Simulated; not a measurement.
# HfS2 (1T monolayer): band gap by G0W0 on PBE, part 2 of 2

Wanted: the fundamental gap of HfS2 (1T monolayer) with a many-body correction, and what it costs.

PBE, then G0W0 on it, plane waves, PAW. Known limits of the many-body steps: not at the basis limit; coarse mesh for a sheet; no spin-orbit coupling.

So far. Step 3 (The PBE band structure): The gap is indirect, with the least direct gap 0.83 eV higher.

**4. The quasiparticle correction**

Now the one-shot GW correction: screening in the RPA, then the self-energy of the levels asked for. This step takes PAW set soft_1 files.

This step: G0W0 on PBE, plane waves, PAW; PAW set soft_1.

The input, input.yaml:

```yaml
crystal:
  lattice:
    - [3.6221838344, 0.0, 0.0]
    - [-1.8110919172, 3.1369032178, 0.0]
    - [0.0, 0.0, 29.0]
  atoms:
    - { symbol: Hf, position: [0.0, 0.0, 0.5] }
    - { symbol: S, position: [0.3333333333, 0.6666666667, 0.5501038486] }
    - { symbol: S, position: [0.6666666667, 0.3333333333, 0.4498961514] }
  periodic: [true, true, false]
kpoints:
  mp_grid: { grid: [6, 6, 1] }
hamiltonian:
  xc: pbe
  pseudopotentials: { kind: paw, paw: { folder: soft_1 } }
scf:
  occupations: { method: fixed }
  convergence: { dr2_threshold: 1.0e-10 }
gw:
  n_empty_bands: 438
  ecut_chi: 70.0
  qp_bands: [v2, c2]
  qp_kpoints: band_edges
  screening: { model: contour_deformation }
```

Command:

```bash
dft run input.yaml --threads 3 --pin off --max-ram 92160MiB --backend cuda --events-out ev --progress --plain --runs-dir out --devices 1 --max-vram 13GiB
```

Numbers of over 12 decimals in the logs are rounded to 6 here.

The log of the run:

```text
GPUs: using 1 of 1 available (devices: 1).
[...]
GPU FFT provider: cuFFT
GPU libraries: cuBLAS 13.8.2, cuFFT 12.4.0, cuSOLVER 12.3.4
Crystal: 3 atoms, lattice volume = 329.511 Å³
Basis set: ecut = 420 eV, 6337 PW (Γ)
Bands: 23, of which v1, the nominal top of the filled ones, is band 19 counted from 1 (18 counted from 0)
Symmetry: 12 space group operations
[...]
k-points: 7 of 36
[...]
GPU buffer pool allocated for 125000 grid points (all kernels)
[...]
SCF iter   1: F=—  HF=-17531.934596 eV  |F-HF|=—  |Δ(HF+E_count)|=         —  Δρ=2.39e-2  dr2=3.04e0  ethr=3.10e-3  ⟨swp⟩=7.1  Hψ=902  notcnv=0  defer=11
[...]
SCF iter  11: F=-17531.032291 eV  HF=-17531.032291 eV  |F-HF|=0.00e0  |Δ(HF+E_count)|=  3.02e-10  Δρ=6.37e-8  dr2=1.22e-11  ethr=1.00e-12  ⟨swp⟩=12.1  Hψ=1246  notcnv=0
SCF 1 converged in 11 iterations: F = -17531.032291 eV  dr2 = 1.22e-11
[...]
NSCF: frozen V_eff on 7 k-points
the band table was solved once the SCF had ended and its energy, with any forces and stress, was formed, with the checks that follow a solve (1177 applications of the Hamiltonian). They found nothing against the state; the energy, forces and stress were not computed again (output.eigenvalues in the input reference)
[...]
G₀W₀ screening: q 1/7
[... further progress lines ...]
SCF converged after 11 iterations
Free energy (F): -17531.032291 eV
[...]
Internal energy: -17531.032291 eV  (E = F + TS)
E sigma→0 (E₀):  -17531.032291 eV
Fermi energy:    -6.341305 eV
[...]
--- Band table (eV; the first three rows and the last of 7) ---
  k-point 0: bands = [... 15 lower, -8.9665, -7.2547, -6.3413, -6.3413, -4.2907, -4.2907, -3.5761, -1.0319]
  k-point 1: bands = [... 15 lower, -8.8204, -7.8624, -6.9287, -6.8540, -4.4289, -3.5147, -3.0521, -1.4606]
  k-point 2: bands = [... 15 lower, -8.8884, -8.7047, -7.3857, -7.2489, -4.9390, -2.6013, -2.3728, -0.6270]
  k-point 6: bands = [... 15 lower, -9.7984, -8.2331, -8.2331, -8.1521, -3.5360, -2.7289, -2.7289, -0.4102]
--- G₀W₀: contour deformation, 7 samples at zero and on the imaginary axis and 2 off it, 36 q-points, 438 empty bands' worth ---
  eigenvalues of the whole cell's RPA ε∞ on this k-mesh (on a slab, of 1 + 4πα/V) = 1.1558, 3.1394, 3.1394; static W/v taken at q = 0 is 0.526244
  bands read: the sum over 457 bands ends inside a degenerate multiplet in 1 slot, whose members it reads at an even weight; the widest, k=0: bands 457 to 458 (counted from 1) at 1/2 each
  gw.qp_kpoints: band_edges: 7 of 7 stored k-points solved, in 1 pass; an edge of the gap read off the rows below is read off those points alone
    ik  band        ε_KS         Σx   Σc(E_QP)       V_xc       Z   E_QP_lin       E_QP  E_QP is
     0    18     -6.3413   -18.6225     1.7911   -16.3284  0.7286    -6.8523    -6.8442  root
     0    19     -6.3413   -18.6225     1.7911   -16.3284  0.7286    -6.8523    -6.8442  root
     0    20     -4.2907   -10.7609    -4.3808   -15.9051  0.7335    -3.5045    -3.5274  root
     0    21     -4.2907   -10.7609    -4.3808   -15.9051  0.7335    -3.5045    -3.5274  root
     1    18     -6.9287   -18.1293     1.7615   -15.8463  0.7240    -7.4595    -7.4501  root
     1    19     -6.8540   -17.8852     2.1421   -15.1564  0.7169    -7.4537    -7.4406  root
     1    20     -4.4289   -10.4174    -4.1479   -15.2825  0.7348    -3.6922    -3.7117  root
     1    21     -3.5147   -11.2168    -4.5426   -16.5180  0.7194    -2.7298    -2.7560  root
     2    18     -7.3857   -18.3557     2.1252   -15.6450  0.7183    -7.9846    -7.9712  root
     2    19     -7.2489   -18.0169     2.2712   -15.1602  0.7093    -7.8488    -7.8344  root
     2    20     -4.9390   -10.0736    -3.8241   -14.5646  0.7389    -4.2566    -4.2721  root
     2    21     -2.6013   -11.3725    -5.1774   -17.3537  0.7024    -1.7708    -1.7976  root
     3    18     -7.6541   -17.9866     2.4652   -14.8909  0.7030    -8.3038    -8.2846  root
     3    19     -7.3957   -18.5974     2.2840   -15.7051  0.7179    -8.0184    -8.0040  root
     3    20     -5.1225   -10.2409    -3.6509   -14.5447  0.7386    -4.4552    -4.4695  root
     3    21     -2.1979   -11.8302    -5.5101   -18.1857  0.6989    -1.3172    -1.3525  root
     4    18     -7.9248   -17.9170     2.1282   -15.2421  0.7073    -8.4859    -8.4715  root
     4    19     -6.9420   -18.2069     2.2101   -15.4235  0.7143    -7.5279    -7.5153  root
     4    20     -3.9556   -10.3756    -4.4743   -15.5778  0.7241    -3.2049    -3.2277  root
     4    21     -3.7080   -10.7209    -4.0364   -15.4489  0.7238    -2.9975    -3.0163  root
     5    18     -8.3202   -18.2569     2.5519   -15.1225  0.6927    -8.9176    -8.9027  root
     5    19     -7.5988   -18.1463     2.4408   -15.1000  0.7035    -8.2206    -8.2042  root
     5    20     -4.2090   -10.5847    -4.0048   -15.2741  0.7291    -3.5053    -3.5243  root
     5    21     -2.8181   -10.8624    -4.8322   -16.4579  0.7090    -2.0298    -2.0548  root
     6    18     -8.2331   -18.3721     2.6568   -15.1577  0.6788    -8.8038    -8.7905  root
     6    19     -8.1521   -18.1485     2.7547   -14.7276  0.6975    -8.8384    -8.8183  root
     6    20     -3.5360   -10.2892    -4.7812   -15.8182  0.7276    -2.7621    -2.7883  root
     6    21     -2.7289   -10.9504    -4.8450   -16.5577  0.7024    -1.9437    -1.9666  root
```

It took 20 s on 1 × NVIDIA H100 80GB HBM3 (shared by 6 runs) with 3 threads of AMD EPYC 7R13 (Zen 3), shared host; peak memory 1.8 GiB; 28 s of CPU time.

This step gave:

| Item | Value |
| --- | --- |
| bands summed | 457 |
| plane waves in the screening matrix | 477 |
| q-points in the mesh | 36 |
| G0W0 gap on the mesh | 2.375 eV |
| k of the valence top | 0, 0, 0 |
| k of the conduction bottom | 0, -0.5, 0 |
| starting gap on the mesh | 1.219 eV |
| Z at the valence top | 0.7286 |
| Z at the conduction bottom | 0.7386 |
| least direct G0W0 gap on the computed points | 3.317 eV |

The gap on the mesh goes from 1.22 eV to 2.37 eV, a correction of +1.16 eV. Between the two edge states, bare exchange in place of the xc potential would open the gap by 6.60 eV, and correlation takes back 5.44 eV.

Limits: finite bands, cutoff and mesh; coarse mesh for a sheet; no spin-orbit coupling. v1 is the top filled band, c1 the lowest empty one. The levels before and after the correction (eV, zero at the valence-band top of each column):

|  | conduction bottom | valence top |
| --- | --- | --- |
| Kohn-Sham | 1.22 | 0.00 |
| G0W0 | 2.37 | 0.00 |

|  | level | occupation | energy (eV) |
| --- | --- | --- | --- |
| Kohn-Sham | Γ v2-v1 | 2 | 0.000 |
| Kohn-Sham | Γ c1-c2 | 0 | 2.051 |
| Kohn-Sham | (0 -0.5 0) v2 | 2 | -1.313 |
| Kohn-Sham | (0 -0.5 0) v1 | 2 | -1.054 |
| Kohn-Sham | (0 -0.5 0) c1 | 0 | 1.219 |
| Kohn-Sham | (0 -0.5 0) c2 | 0 | 4.143 |
| G0W0 | Γ v2-v1 | 2 | 0.000 |
| G0W0 | Γ c1-c2 | 0 | 3.317 |
| G0W0 | (0 -0.5 0) v2 | 2 | -1.440 |
| G0W0 | (0 -0.5 0) v1 | 2 | -1.160 |
| G0W0 | (0 -0.5 0) c1 | 0 | 2.375 |
| G0W0 | (0 -0.5 0) c2 | 0 | 5.492 |

How the two edges are built up, in eV (the quasiparticle level is the starting level plus Σx plus Σc less Vxc):

| run | edge | start | Σx | Σc | Vxc | Z | QP |
| --- | --- | --- | --- | --- | --- | --- | --- |
| G0W0 | valence top | -6.34 | -18.62 | 1.79 | -16.33 | 0.73 | -6.84 |
| G0W0 | conduction bottom | -5.12 | -10.24 | -3.65 | -14.54 | 0.74 | -4.47 |

**5. What spin-orbit coupling does to the gap**

Spin-orbit coupling can split or shift the edges; a non-collinear run measures by how much.

This step: DFT, PBE with spin-orbit coupling, plane waves, PAW; PAW set soft_1.

The input, input.yaml:

```yaml
crystal:
  lattice:
    - [3.6221838344, 0.0, 0.0]
    - [-1.8110919172, 3.1369032178, 0.0]
    - [0.0, 0.0, 29.0]
  atoms:
    - { symbol: Hf, position: [0.0, 0.0, 0.5] }
    - { symbol: S, position: [0.3333333333, 0.6666666667, 0.5501038486] }
    - { symbol: S, position: [0.6666666667, 0.3333333333, 0.4498961514] }
  periodic: [true, true, false]
kpoints:
  mp_grid: { grid: [6, 6, 1] }
  band_path:
    path: [[0.0, 0.0, 0.0], [0.5, 0.0, 0.0], [0.3333333333, 0.3333333333, 0.0]]
    npoints: 1
hamiltonian:
  xc: pbe
  pseudopotentials: { kind: paw_fr, paw: { folder: soft_1 } }
scf:
  occupations: { method: fermi_dirac, width: 0.02 }
  n_extra_bands: 10
magnetization:
  noncollinear: true
  spin_orbit: true
output:
  eigenvalues: true
  forces: true
  stress: true
```

The log of the run:

```text
[...]
GPUs: using 1 of 1 available (devices: 1).
[...]
non-collinear run that drives no moment, with spin-orbit: no starting moment large enough to seed its density (crystal.atoms[].spin), no starting occupations that ask for one, no magnetisation constraint and no magnetic field, so the semilocal B_xc is pinned to zero
[...]
GPU FFT provider: cuFFT
GPU libraries: cuBLAS 13.8.2, cuFFT 12.4.0, cuSOLVER 12.3.4
Crystal: 3 atoms, lattice volume = 329.511 Å³
Basis set: ecut = 420 eV, 6337 PW (Γ), exchange–correlation on 50×50×400 points (8 copies of the dense FFT grid, shifted against one another)
Bands: 48, of which v1, the nominal top of the filled ones, is band 38 counted from 1 (37 counted from 0)
Symmetry: 12 space group operations + 12 with time reversal
[...]
k-points: 7 of 36
Projection manifold: j_resolved (fully-relativistic pseudo-atomic orbitals)
[...]
GPU buffer pool allocated for 125000 grid points (all kernels)
[...]
SCF iter   1: F=—  HF=-17550.574326 eV  |F-HF|=—  |Δ(HF+E_count)|=         —  Δρ=2.40e-2  dr2=3.05e0  dr2_m=0.00e0 (ungated)  ethr=3.10e-3  |M|=0.00e0 ∫|m|=0.00e0 μB  |m|>n=0.0e0 m-floor=0.0e0 τ_xc=0.0e0  β_m=0.30  ⟨swp⟩=15.9  Hψ=1290  notcnv=0
[...]
SCF iter   8: F=-17549.686931 eV  HF=-17549.686931 eV  |F-HF|=1.73e-8  |Δ(HF+E_count)|=   1.16e-7  Δρ=6.91e-6  dr2=8.25e-8  dr2_m=0.00e0 (ungated)  ethr=2.63e-10  |M|=0.00e0 ∫|m|=0.00e0 μB  |m|>n=0.0e0 m-floor=0.0e0 τ_xc=0.0e0  ⟨swp⟩=20.6  Hψ=1604  notcnv=0
SCF 1 converged in 8 iterations: F = -17549.686931 eV  dr2 = 8.25e-8
[...]
SCF converged after 8 iterations
Magnetization: |M| = 0.0000 μB,  M = (+0.0000, +0.0000, +0.0000) μB
Absolute magnetization: 0.0000 μB (∫|m|)
  site 0: m = (+0.0000, +0.0000, +0.0000) μB, |m| = 0.0000 μB  (R = 1.05 Å)
  site 1: m = (+0.0000, +0.0000, +0.0000) μB, |m| = 0.0000 μB  (R = 1.05 Å)
  site 2: m = (+0.0000, +0.0000, +0.0000) μB, |m| = 0.0000 μB  (R = 1.05 Å)
Free energy (F): -17549.686931 eV
[...]
Internal energy: -17549.686931 eV  (E = F + TS)
E sigma→0 (E₀):  -17549.686931 eV
Fermi energy:    -5.706083 eV
[...]
--- Forces (eV/Å), atoms counted from 1 ---
  atom   1  Hf     0.00000000     0.00000000     0.00000000
  atom   2  S     -0.00000000    -0.00000000     0.06020998
  atom   3  S     -0.00000000     0.00000000    -0.06020998
  max |Σ_I F_I| component: 9.25e-18 eV/Å
--- 2D stress c σ (N/m, compression-positive) ---
        0.971693       0.000000       0.000000
        0.000000       0.971693       0.000000
        0.000000       0.000000       0.000000
  P = ½ c Tr σ = 0.9717 N/m
--- Band table (eV; the first three rows and the last of 7) ---
  k-point 0: bands = [... 34 lower, -6.4074, -6.4074, -6.2736, -6.2736, -4.3132, -4.3132, -4.2797, -4.2797, ... 6 higher]
  k-point 1: bands = [... 34 lower, -6.9618, -6.9618, -6.8172, -6.8172, -4.4268, -4.4268, -3.5294, -3.5294, ... 6 higher]
  k-point 2: bands = [... 34 lower, -7.4213, -7.4213, -7.2123, -7.2123, -4.9327, -4.9327, -2.6402, -2.6402, ... 6 higher]
  k-point 6: bands = [... 34 lower, -8.2245, -8.2245, -8.1211, -8.1211, -3.5411, -3.5411, -2.8359, -2.8359, ... 6 higher]
```

It took 6.6 s on 1 × NVIDIA H100 80GB HBM3 (shared by 6 runs) with 3 threads; peak memory 1.1 GiB.

Numbers from this step:

- gap: 1.157 eV
- valence top at: Γ
- conduction bottom at: M
- least direct gap: 1.960 eV
- cell height: 29.00 Å
- thickness between outer atoms: 2.906 Å
- ionisation potential (top face): 6.274 eV
- electron affinity (top face): 5.117 eV

The gap stands −0.06 eV against PBE.

With spin-orbit coupling the PBE gap goes from 1.219 eV to 1.157 eV, a change of −0.062 eV, read at the same corners and edge points and on the mesh. Added to the G0W0 gap, 2.375 eV, it gives 2.313 eV.

**6. Results**

```
PBE gap                    : 1.22 eV, indirect
G0W0 gap on the mesh       : 2.37 eV, from k = Γ to k = (0.000, -0.500, 0.000)
with the spin-orbit change : 2.31 eV
GW settings                : 6×6×1 mesh, 438 empty bands, screening to 70 eV, PAW set soft_1 files
known limits               : not at the basis limit; coarse mesh for a sheet
```

**Reading.** The correction moves the gap on the mesh from 1.22 eV to 2.37 eV (+1.16 eV): the valence edge shifts by −0.50 eV and the conduction edge by +0.65 eV on the run's own scale; in a sheet such absolute shifts are far from their band limit. Z is 0.73 and 0.74 at the edges, as usual for well-defined quasiparticles. The GW step took 20 s, about 4.7 times the 4.2 s of the PBE step. The run is at finite bands, cutoff and mesh; with a second rung (194 bands and 38 eV gave 2.30 eV, 457 bands and 70 eV 2.37 eV), a line in one over the bands estimates the limit at 2.43 eV on this mesh. The mesh in the plane is coarse for a sheet; gap and any exciton binding can still move on denser ones.

[Paths, hosts, dates, memory and timing lines, banners, echoed tables and standing remarks are left out of the program output.]

[Logs are printed without paths, hosts, clocks, repeated set-up lines and the standing remarks that a program may print on its own settings, such as how far it seeks lower states.]

[Runs of the session that timed out or met a known fault of the program may be left out.]

[Cells called generated may have been cut or substituted from an entry of the Crystallography Open Database or the Materials Project.]

[Hosts, paths, dates, database ids (printed as entryN), source tags and the programs' standing remarks are cut or masked in the printed files.]
